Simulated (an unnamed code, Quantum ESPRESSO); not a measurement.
# Tuning the work function of Rh(111), part 4 of 7

Aim: how a monolayer of each of several elements shifts the work function of Rh(111).

Quantum ESPRESSO 7.5; plane-wave DFT, LDA, GBRV ultrasoft pseudopotentials; geometry by the unnamed code with PAW datasets.

So far. Step 5 (Relaxation with the unnamed code, Cu overlayer): The relaxation lowers the energy by 7 meV an atom. Held were the atoms numbered 1, 2 and 3; the forces quoted are those on the free ones. Step 6 (Ground state, Cu overlayer): The message is a late symptom: the SCF loop had diverged, with an estimated accuracy of 3.68e+04 Ry in its last cycle.

**7. Relaxation with the unnamed code, Ag overlayer**

Level of this step: plane-wave DFT, PBE, unnamed-code PAW (unnamed code).

System of this step: Rh(111), 5 layers, one monolayer of Ag on fcc sites. The cell holds 6 atoms: 5 Rh and 1 Ag. Cell: a = 2.687 Å, b = 2.687 Å, c = 27.776 Å, α = 90.0°, β = 90.0°, γ = 60.0°. It derives from Rh. Vacuum lies along c.

input.yaml reads:

```yaml
crystal:
  lattice:
    - [2.6870057685, 0.0, 0.0]
    - [1.3435028843, 2.3270152556, 0.0]
    - [0.0, 0.0, 27.7757240917]
  atoms:
    - { symbol: Rh, position: [0.6666666667, 0.6666666667, 0.2988220927] }
    - { symbol: Rh, position: [0.0, 0.0, 0.3778094493] }
    - { symbol: Rh, position: [0.3333333333, 0.3333333333, 0.4567968059] }
    - { symbol: Rh, position: [0.6666666667, 0.6666666667, 0.5357841624] }
    - { symbol: Rh, position: [0.0, 0.0, 0.614771519] }
    - { symbol: Ag, position: [0.3333333333, 0.3333333333, 0.7017031001] }
kpoints:
  mp_grid: { grid: [12, 12, 1] }
hamiltonian:
  xc: pbe
scf:
  occupations: { method: fermi_dirac, width: 0.1 }
  convergence: { dr2_threshold: 1.0e-08 }
efield:
  axis: 3
  dipole_correction: true
  ramp_position: 0.97
  ramp_width: 0.04
relax:
  f_tol: 0.01
  constraints: [{ sites: [0, 1, 2] }]
output:
  write_potential: true
  write_density: true
  volumetric_format: npy
```

On the command line:

```sh
> dft run input.yaml --threads 4 --pin off --max-ram 8192MiB --backend cpu --events-out ev --progress --plain --runs-dir out
```

Numbers of over 12 decimals in the logs are rounded to 6 here.

The program printed:

```text
[...]
Crystal: 6 atoms, lattice volume = 173.673 Å³
Basis set: ecut = 420 eV, 3459 PW (Γ), exchange–correlation on 36×36×384 points (8 copies of the dense FFT grid, shifted against one another)
Bands: 63, of which v1, the nominal top of the filled ones, is band 52 counted from 1 (51 counted from 0)
Symmetry: 6 space group operations
[...]
F+E_penalty+E_count = -39603.63820878 eV   max|allowed force component| = 8.417e-4 eV/Å
  atoms:
    - { symbol: Rh, position: [0.666667, 0.666667, 0.298822] }
    - { symbol: Rh, position: [0.0, 0.0, 0.3778094493] }
    - { symbol: Rh, position: [0.333333, 0.333333, 0.4567968059] }
    - { symbol: Rh, position: [0.666667, 0.666667, 0.537024] }
    - { symbol: Rh, position: [0, 0, 0.615918] }
    - { symbol: Ag, position: [0.333333, 0.333333, 0.704311] }
[key lines of the parts left out:]
SCF converged after 6 iterations
Free energy (F): -39603.638209 eV
Fermi energy:    8.039119 eV
Dipole field:    D = 0.015654 V/Å  (p = 0.015024 e·Å, saw-weighted, corrected)
Work function:   Φ+ = 4.7264 eV   Φ− = 5.1612 eV
```

The job ended after 12 s (4 threads of Intel Xeon 6975P-C (Granite Rapids), shared host; peak memory 0.78 GiB; 45 s of CPU time).

Relaxation path:

```
step  energy less that of the first step (eV)  largest force component (eV/Å)
   1                                   0.0000                          0.2249
   2                                  -0.0049                          0.1007
   3                                  -0.0071                          0.0141
   4                                  -0.0071                          0.0008
```

The atoms that moved most (Å):

```
atom     dx     dy     dz  length
 Ag6  0.000  0.000  0.072   0.072
 Rh4  0.000  0.000  0.034   0.034
 Rh5  0.000  0.000  0.032   0.032
```

The relaxation lowers the energy by 1 meV an atom. Held were the atoms numbered 1, 2 and 3; the forces quoted are those on the free ones.

Read from the output:

| Property | Result |
| --- | --- |
| free energy | -39603.6382 eV |
| energy at zero smearing | -39603.5033 eV |
| smearing term TS | 0.2697 eV |
| Fermi energy | 8.039 eV |
| work function of the upper face | 4.726 eV |
| work function of the lower face | 5.161 eV |
| dipole along the normal | 0.01502 e·Å |

**8. Ground state, Ag overlayer**

Level of this step: plane-wave DFT, LDA, GBRV ultrasoft pseudopotentials (Quantum ESPRESSO 7.5).

Ag.esm.in reads:

```
&control
  prefix = 'Ag.esm'
  outdir = './out'
  pseudo_dir = './pseudo'
  calculation = 'scf'
  tprnfor = .true.
/
&system
  ibrav = 0
  nat = 6
  ntyp = 2
  ecutwfc = 40
  ecutrho = 200
  occupations = 'smearing'
  smearing = 'mv'
  degauss = 0.02
  assume_isolated = 'esm'
  esm_bc = 'bc1'
/
&electrons
  conv_thr = 1e-07
  mixing_beta = 0.4
  electron_maxstep = 120
  mixing_mode = 'local-TF'
/
ATOMIC_SPECIES
  Rh  102.9055  rh_lda_v1.4.uspp.F.UPF
  Ag  107.8682  ag_lda_v1.4.uspp.F.UPF
CELL_PARAMETERS angstrom
  2.68700576847903 -0.00000000002887 0.00000000000000
  1.34350288426451 2.32701525560373 0.00000000000000
  0.00000000000000 0.00000000000000 27.77572409170000
ATOMIC_POSITIONS crystal
  Rh  0.666666666667 0.666666666667 -0.202744540141
  Rh  0.000000000000 0.000000000000 -0.123757183541
  Rh  0.333333333333 0.333333333333 -0.044769826941
  Rh  0.666666666667 0.666666666667 0.035457838207
  Rh  -0.000000000000 -0.000000000000 0.114351590512
  Ag  0.333333333333 0.333333333333 0.202744540141
K_POINTS automatic
  12 12 1 0 0 0
```

On the command line:

```sh
> OMP_NUM_THREADS=1 mpirun -n 4 pw.x -nk 4 -in Ag.esm.in > Ag.esm.out
```

The program printed:

```text
[banner, memory and clock lines left out]
Program PWSCF v.7.5 starts

          URL

     Message from routine setup:
     using ibrav=0 with symmetry is DISCOURAGED, use correct ibrav instead

     G-vector sticks info

     bravais-lattice index     =            0
     lattice parameter (alat)  =       5.0777  a.u.
     unit-cell volume          =    1172.0060 (a.u.)^3
     number of atoms/cell      =            6
     number of atomic types    =            2
     number of electrons       =        94.00
     number of Kohn-Sham states=           56
     kinetic-energy cutoff     =      40.0000  Ry
     charge density cutoff     =     200.0000  Ry
     scf convergence threshold =      1.0E-07
     mixing beta               =       0.4000
     number of iterations used =            8  local-TF  mixing
     Exchange-correlation=  SLA  PZ   NOGX NOGC
                           (   1   1   0   0   0   0   0)

     Effective Screening Medium Method
     Boundary Conditions: Vacuum-Slab-Vacuum
     total charge in unit cell        =   0.0000
     grid points for fit at edges     =        4

     celldm(1)=   5.077705  celldm(2)=   0.000000  celldm(3)=   0.000000
     celldm(4)=   0.000000  celldm(5)=   0.000000  celldm(6)=   0.000000

     crystal axes: (cart. coord. in units of alat)
               a(1) = (   1.000000  -0.000000   0.000000 )
               a(2) = (   0.500000   0.866025   0.000000 )
               a(3) = (   0.000000   0.000000  10.337054 )

     reciprocal axes: (cart. coord. in units 2 pi/alat)
               b(1) = (  1.000000 -0.577350  0.000000 )
               b(2) = (  0.000000  1.154701 -0.000000 )
               b(3) = ( -0.000000  0.000000  0.096739 )

     PseudoPot. # 1 for Rh read from file:
     ./pseudo/rh_lda_v1.4.uspp.F.UPF
     Pseudo is Ultrasoft + core correction, Zval = 15.0
     Generated by new atomic code, or converted to UPF format
     Using radial grid of  969 points,  7 beta functions with:
                l(1) =   0
                l(2) =   0
                l(3) =   1
                l(4) =   1
                l(5) =   2
                l(6) =   2
                l(7) =   2
     Q(r) pseudized with  8 coefficients,  rinner =    1.200   1.200   1.200
                                                       1.200   1.200

     PseudoPot. # 2 for Ag read from file:
     ./pseudo/ag_lda_v1.4.uspp.F.UPF
     Pseudo is Ultrasoft + core correction, Zval = 19.0
     Generated by new atomic code, or converted to UPF format
     Using radial grid of  887 points,  6 beta functions with:
                l(1) =   0
                l(2) =   0
                l(3) =   1
                l(4) =   1
                l(5) =   2
                l(6) =   2
     Q(r) pseudized with  6 coefficients,  rinner =    1.300   1.300   1.300
                                                       1.300   1.300

     atomic species   valence    mass     pseudopotential
     Rh               15.00   102.90550     Rh( 1.00)
     Ag               19.00   107.86820     Ag( 1.00)

      6 Sym. Ops. (no inversion) found

   Cartesian axes

     site n.     atom                  positions (alat units)
         1        Rh     tau(   1) = (   1.0000000   0.5773503  -2.0957813  )
         2        Rh     tau(   2) = (   0.0000000   0.0000000  -1.2792847  )
         3        Rh     tau(   3) = (   0.5000000   0.2886751  -0.4627881  )
         4        Rh     tau(   4) = (   1.0000000   0.5773503   0.3665296  )
         5        Rh     tau(   5) = (   0.0000000   0.0000000   1.1820586  )
         6        Ag     tau(   6) = (   0.5000000   0.2886751   2.0957813  )

     number of k points=    19  Marzari-Vanderbilt smearing, width (Ry)=  0.0200
                       cart. coord. in units 2pi/alat
        k(    1) = (   0.0000000   0.0000000   0.0000000), wk =   0.0138889
        k(    2) = (   0.0000000   0.0962250   0.0000000), wk =   0.0833333
        k(    3) = (   0.0000000   0.1924501   0.0000000), wk =   0.0833333
        k(    4) = (   0.0000000   0.2886751   0.0000000), wk =   0.0833333
        k(    5) = (   0.0000000   0.3849002   0.0000000), wk =   0.0833333
        k(    6) = (   0.0000000   0.4811252   0.0000000), wk =   0.0833333
        k(    7) = (  -0.0000000  -0.5773503   0.0000000), wk =   0.0416667
        k(    8) = (   0.0833333   0.1443376   0.0000000), wk =   0.0833333
        k(    9) = (   0.0833333   0.2405626   0.0000000), wk =   0.1666667
        k(   10) = (   0.0833333   0.3367877   0.0000000), wk =   0.1666667
        k(   11) = (   0.0833333   0.4330127   0.0000000), wk =   0.1666667
        k(   12) = (   0.0833333  -0.6254628   0.0000000), wk =   0.1666667
        k(   13) = (   0.1666667   0.2886751   0.0000000), wk =   0.0833333
        k(   14) = (   0.1666667   0.3849002   0.0000000), wk =   0.1666667
        k(   15) = (   0.1666667  -0.6735753   0.0000000), wk =   0.1666667
        k(   16) = (   0.1666667  -0.5773503   0.0000000), wk =   0.0833333
        k(   17) = (   0.2500000  -0.7216878   0.0000000), wk =   0.0833333
        k(   18) = (   0.2500000  -0.6254628   0.0000000), wk =   0.1666667
        k(   19) = (   0.3333333  -0.5773503   0.0000000), wk =   0.0277778

     Dense  grid:    56109 G-vectors     FFT dimensions: (  24,  24, 240)

     Smooth grid:    39961 G-vectors     FFT dimensions: (  24,  24, 216)

     Initial potential from superposition of free atoms

     starting charge      90.9996, renormalised to      94.0000

     negative rho (up, down):  2.867E-01 0.000E+00
     Starting wfcs are   73 randomized atomic wfcs

     Self-consistent Calculation

     iteration #  1     ecut=    40.00 Ry     beta= 0.40
     Davidson diagonalization with overlap
     c_bands:  2 eigenvalues not converged
     c_bands:  4 eigenvalues not converged
     c_bands:  5 eigenvalues not converged
     c_bands:  3 eigenvalues not converged
     c_bands:  2 eigenvalues not converged
     ethr =  1.00E-02,  avg # of iterations = 12.7

     negative rho (up, down):  3.573E-01 0.000E+00

     total energy              =   -1131.45119716 Ry
     estimated scf accuracy    <    1004.72380947 Ry

     iteration #  2     ecut=    40.00 Ry     beta= 0.40
     Davidson diagonalization with overlap
     c_bands:  2 eigenvalues not converged
     c_bands:  1 eigenvalues not converged
     c_bands:  5 eigenvalues not converged
     ethr =  1.00E-02,  avg # of iterations = 19.3

     negative rho (up, down):  3.228E-01 0.000E+00

     total energy              =   -1145.74116890 Ry
[...]
-10.2621 -10.0059  -9.7159  -9.5713  -9.4103  -9.2661  -9.1443  -8.9375
    -8.7742  -8.5935  -8.4452  -8.3418  -8.1583  -8.0604  -7.8477  -7.6858
    -7.3182  -7.2191  -7.0460  -6.8663  -6.7659  -6.5369  -6.3361  -6.1362
    -5.8972  -5.6594  -5.4157  -5.0108  -4.8091  -3.5780  -2.1032  -0.7517

          k = 0.0833 0.3368 0.0000 (  4996 PWs)   bands (ev):

   -96.8886 -60.5300 -60.3988 -60.3720 -52.1873 -52.1308 -52.0699 -52.0580
   -51.9138 -51.8376 -51.8188 -51.7841 -51.7244 -51.6963 -51.6468 -51.4671
   -51.4299 -51.4093 -51.3491 -11.2340 -11.0093 -10.7422 -10.6425 -10.4606
   -10.2165 -10.0926  -9.8053  -9.7132  -9.5336  -9.2684  -9.0292  -8.7758
    -8.7378  -8.5826  -8.2302  -8.0782  -7.9349  -7.8350  -7.6245  -7.4537
    -7.1329  -6.8982  -6.7041  -6.4666  -6.1346  -5.9421  -5.5988  -5.5181
    -5.2866  -5.2139  -5.1327  -4.9143  -4.1510  -2.5698  -0.8631   0.6474

          k = 0.0833 0.4330 0.0000 (  5031 PWs)   bands (ev):

   -96.8814 -60.5897 -60.4172 -60.3641 -52.2541 -52.2085 -52.1840 -52.0531
   -51.9573 -51.8803 -51.8645 -51.8181 -51.7765 -51.7513 -51.7318 -51.5007
   -51.4432 -51.4255 -51.3422 -11.4782 -11.0530 -11.0079 -10.8163 -10.6979
   -10.5959 -10.3298 -10.0871  -9.9711  -9.4762  -9.0299  -8.8983  -8.7376
    -8.4032  -8.3357  -8.1145  -7.8750  -7.8021  -7.3261  -7.0666  -6.7374
    -6.4828  -6.3440  -5.9772  -5.7820  -5.6237  -5.4210  -5.0906  -5.0266
    -4.7202  -4.5449  -4.1105  -3.8471  -3.0766  -1.4555   0.3434   1.9360

          k = 0.0833-0.6255 0.0000 (  5030 PWs)   bands (ev):

   -96.8772 -60.6238 -60.4278 -60.3595 -52.3166 -52.2582 -52.2492 -52.0325
   -51.9915 -51.9048 -51.8858 -51.8403 -51.8132 -51.7744 -51.7620 -51.5199
   -51.4625 -51.4230 -51.3383 -11.6410 -11.2975 -11.1205 -10.9815 -10.8910
   -10.7524 -10.4670 -10.3139 -10.1386  -9.5177  -9.0427  -8.9238  -8.6442
    -8.4738  -8.1748  -7.9642  -7.7886  -7.3662  -7.2515  -6.7722  -6.2195
    -6.0094  -5.6887  -5.5480  -5.1884  -5.0607  -4.9846  -4.8501  -4.7281
    -4.4884  -3.4846  -2.7779  -2.1103  -1.7574  -0.8778   0.1963   1.0385

          k = 0.1667 0.2887 0.0000 (  5007 PWs)   bands (ev):

   -96.8897 -60.5133 -60.4037 -60.3733 -52.1811 -52.1047 -52.0549 -52.0336
   -51.9067 -51.8452 -51.8107 -51.7853 -51.7355 -51.6702 -51.6182 -51.4772
   -51.4299 -51.4192 -51.3498 -10.9135 -10.7692 -10.5993 -10.4450 -10.3111
    -9.9677  -9.9133  -9.8550  -9.7138  -9.5667  -9.4938  -9.3329  -8.8339
    -8.7923  -8.7888  -8.5431  -8.3139  -8.2090  -8.0905  -7.7025  -7.6051
    -7.3930  -7.1724  -6.6663  -6.5600  -6.2704  -6.0664  -5.4921  -5.4816
    -5.3783  -5.1761  -5.0961  -4.9997  -4.1216  -2.6211  -0.9855   0.4957

          k = 0.1667 0.3849 0.0000 (  5037 PWs)   bands (ev):

   -96.8825 -60.5629 -60.4323 -60.3654 -52.2060 -52.1622 -52.1349 -52.0711
   -51.9355 -51.9038 -51.8777 -51.8164 -51.7809 -51.7388 -51.6978 -51.5301
   -51.4725 -51.4249 -51.3424 -10.9326 -10.6923 -10.5749 -10.5133 -10.2899
   -10.1035 -10.0467  -9.8263  -9.7357  -9.5192  -9.3718  -9.0834  -9.0513
    -8.8901  -8.6316  -8.5004  -8.1311  -7.8543  -7.7372  -7.6387  -7.4267
    -7.0605  -6.7336  -6.6395  -6.2454  -5.9543  -5.8517  -5.0738  -4.9741
    -4.7408  -4.4850  -3.8636  -3.7031  -2.8694  -1.3650   0.3252   1.8484

          k = 0.1667-0.6736 0.0000 (  5031 PWs)   bands (ev):

   -96.8772 -60.5980 -60.4541 -60.3595 -52.2649 -52.2098 -52.2031 -52.0438
   -51.9609 -51.9487 -51.9274 -51.8402 -51.8217 -51.7752 -51.7470 -51.5693
   -51.5125 -51.4215 -51.3371 -11.1471 -10.9257 -10.7255 -10.6321 -10.4907
   -10.2632 -10.1297 -10.0177  -9.6714  -9.5046  -9.2546  -9.0890  -8.9756
    -8.7731  -8.4693  -8.1853  -7.9803  -7.8612  -7.5191  -7.2022  -6.8434
    -6.7365  -6.5104  -5.9977  -5.8856  -5.7649  -5.4887  -4.9211  -4.7855
    -4.5077  -3.2313  -2.3580  -1.9621  -1.2072   0.0503   1.4836   2.0784

          k = 0.1667-0.5774 0.0000 (  5027 PWs)   bands (ev):

   -96.8753 -60.6106 -60.4622 -60.3574 -52.2896 -52.2316 -52.2229 -52.0303
   -51.9733 -51.9692 -51.9420 -51.8545 -51.8299 -51.7878 -51.7635 -51.5837
   -51.5272 -51.4203 -51.3352 -11.2264 -11.0380 -10.7743 -10.6754 -10.5848
   -10.3353 -10.1441 -10.0989  -9.7454  -9.5299  -9.3266  -9.1343  -8.7645
    -8.6744  -8.4265  -8.1546  -8.0502  -7.6975  -7.3155  -7.2646  -6.5717
    -6.4461  -6.3528  -5.8624  -5.5337  -5.3244  -5.2600  -5.0352  -4.8782
    -4.6371  -1.9676  -1.1924  -0.6949  -0.2324   0.1817   0.4664   1.2407

          k = 0.2500-0.7217 0.0000 (  5053 PWs)   bands (ev):

   -96.8772 -60.5807 -60.4718 -60.3596 -52.2276 -52.1866 -52.1643 -52.0677
   -51.9787 -51.9549 -51.9297 -51.8717 -51.8126 -51.7643 -51.7261 -51.6017
   -51.5455 -51.4208 -51.3366 -10.7093 -10.6196 -10.4976 -10.4407 -10.2317
    -9.9860  -9.8091  -9.6700  -9.6424  -9.5071  -9.3967  -9.3513  -9.0641
    -8.9842  -8.7772  -8.3490  -8.2682  -7.7720  -7.6591  -7.5705  -7.3819
    -7.0652  -6.7585  -6.4219  -6.1851  -6.0853  -5.5367  -4.9070  -4.7291
    -4.5188  -3.1824  -2.2137  -1.8452  -0.9744   0.3473   1.8586   3.2081

          k = 0.2500-0.6255 0.0000 (  5018 PWs)   bands (ev):

   -96.8742 -60.5835 -60.5017 -60.3562 -52.2344 -52.1896 -52.1682 -52.0762
   -52.0285 -52.0020 -51.9382 -51.8965 -51.8291 -51.7749 -51.7337 -51.6520
   -51.5984 -51.4185 -51.3333 -10.6772 -10.6289 -10.4780 -10.2948 -10.1193
    -9.9603  -9.8986  -9.6728  -9.6174  -9.5223  -9.4398  -9.3274  -9.2430
    -8.8752  -8.7109  -8.2456  -8.1826  -7.8260  -7.7023  -7.3234  -7.1696
    -7.0783  -6.6458  -6.3134  -6.1254  -5.6628  -5.3648  -5.0574  -4.9281
    -4.7349  -1.3164  -0.4315   0.0744   0.7856   1.4545   1.9234   2.3484

          k = 0.3333-0.5774 0.0000 (  5031 PWs)   bands (ev):

   -96.8731 -60.5489 -60.5485 -60.3550 -52.1812 -52.1620 -52.1519 -52.1023
   -52.0749 -52.0695 -51.9170 -51.9103 -51.8420 -51.7543 -51.7054 -51.6975
   -51.6629 -51.4175 -51.3320 -10.3721 -10.3285 -10.2135 -10.1700 -10.0958
    -9.8591  -9.8521  -9.8261  -9.6057  -9.6034  -9.5087  -9.3258  -9.1687
    -9.0479  -8.5383  -8.3321  -8.3078  -7.7590  -7.7401  -7.5834  -7.4614
    -6.7550  -6.7052  -6.5034  -6.3435  -5.4329  -5.4309  -5.1309  -5.0632
    -5.0513   0.7889   0.8558   1.0172   1.5057   1.5283   1.8104   2.4217

     the Fermi energy is    -5.3483 ev

!    total energy              =   -1152.28509030 Ry
     estimated scf accuracy    <       0.00000007 Ry
     smearing contrib. (-TS)   =      -0.00074325 Ry
     internal energy E=F+TS    =   -1152.28434706 Ry

     The total energy is F=E-TS. E is the sum of the following terms:
     one-electron contribution =   42436.65574496 Ry
     hartree contribution      =  -21229.64109590 Ry
     xc contribution           =    -177.46906546 Ry
     ewald contribution        =  -22181.82993066 Ry

     convergence has been achieved in  52 iterations

     negative rho (up, down):  2.928E-01 0.000E+00

     Forces acting on atoms (cartesian axes, Ry/au):

     atom    1 type  1   force =     0.00000000    0.00000000    0.02714125
     atom    2 type  1   force =     0.00000000    0.00000000   -0.00580100
     atom    3 type  1   force =     0.00000000    0.00000000    0.00301926
     atom    4 type  1   force =     0.00000000    0.00000000    0.00177974
     atom    5 type  1   force =     0.00000000    0.00000000   -0.00755332
     atom    6 type  2   force =     0.00000000    0.00000000   -0.01866103

     Total force =     0.034465     Total SCF correction =     0.002683

     XML data file, charge density, pseudopotentials, collected wavefunctions

Note: The following floating-point exceptions are signalling: IEEE_DIVIDE_BY_ZERO IEEE_UNDERFLOW_FLAG IEEE_DENORMAL
Note: The following floating-point exceptions are signalling: IEEE_DIVIDE_BY_ZERO IEEE_UNDERFLOW_FLAG IEEE_DENORMAL
Note: The following floating-point exceptions are signalling: IEEE_DIVIDE_BY_ZERO IEEE_UNDERFLOW_FLAG IEEE_DENORMAL
Note: The following floating-point exceptions are signalling: IEEE_DIVIDE_BY_ZERO IEEE_UNDERFLOW_FLAG IEEE_DENORMAL
```

Read from the output:

```
free energy                                                    : -15677.6373 eV
Fermi energy                                                   : -5.348 eV
vacuum line at the lower end of the cell, over the Fermi level : 5.542 eV
vacuum line at the upper end of the cell, over the Fermi level : 5.154 eV
```

The potential energy, planar mean oscillates, so the rows of the table below give means over windows of 2.2 Å about each position, cut where the curve ends. Its maxima inside the range that stand out by 2 % of the span (Å: eV): -4.5: -0.291, -2.3: -0.490, -0.1: -0.149, 2.1: -0.318, 4.4: 1.54. Its minima: -5.7: -18.7, -3.5: -19.0, -1.3: -18.9, 1.0: -18.9, 3.1: -18.7, 5.7: -26.3.

Electrostatic potential energy of an electron; zero at the Fermi level. Potential energy, planar mean against z; means over each step:

```
 z (Å)  potential energy, planar mean (eV)
-12.79                                5.54
-10.59                                5.54
 -8.39                                5.41
 -6.19                               -7.32
 -3.99                               -9.66
 -1.79                               -9.71
  0.41                               -9.50
  2.61                               -9.55
  4.81                               -9.21
  7.01                               0.310
  9.21                                5.14
 11.41                                5.15
 13.61                                5.15
```

The covered face stands at 5.15 eV against 5.57 eV when clean.

Inside the slab this potential holds the local part of the pseudopotentials, which can be repulsive at the nuclei; only its value in the vacuum has a meaning of its own.

[end of part 4 of 7]

[Logs are printed without paths, hosts, clocks, repeated set-up lines and the standing remarks that a program may print on its own settings, such as how far it seeks lower states.]

[Hosts, paths, dates, database ids (printed as entryN), source tags and the programs' standing remarks are cut or masked in the printed files.]

[Maps of the electrostatic potential energy from the unnamed code leave out the sawtooth potential of an applied field or a dipole correction, so their vacuum need not be flat; planar profiles and work functions include it.]
